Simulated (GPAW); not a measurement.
### Na/Al(110): work function by functional and basis

The cell holds 6 atoms: 5 Al and 1 Na. Its edges and angles: a = 4.050 Å, b = 2.864 Å, c = 25.439 Å, α = 90.0°, β = 90.0°, γ = 90.0°. Vacuum lies along c.

| Quantity | Value |
| --- | --- |
| method | GPAW, PAW setups; slab in vacuum (and 2 further levels or steps) |
| program | GPAW 26.7.0 |
| settings of one run | mode pw, cutoff 400 eV, PBE, k mesh (8, 11), fermi-dirac smearing, smearing width 0.1 eV, nbands 200, dipole on, probe 6.8 Å |
| cost | 10 runs, 40 min in all on 1 thread of Intel Xeon Platinum 8488C (Sapphire Rapids), shared host (the runs of this entry) |
| notes | The in-plane lattice was kept as typed, which isn’t the functional’s own and leaves some strain; spin-orbit coupling and temperature are left out. |
| work function, upper and lower face | 2.852 and 4.034 eV |
| dipole along the normal | 0.0757 e Å |

With plane waves and PBE the work function is 2.85 eV on the upper face and 4.03 eV on the lower. The two faces differ by 1.2 eV, the step that the slab's dipole makes (e p/(ε0 A) gives 1.2 eV), so the dipole layer is needed.

[Hosts, paths, dates, database ids (printed as entryN), source tags and the programs' standing remarks are cut or masked in the printed files.]
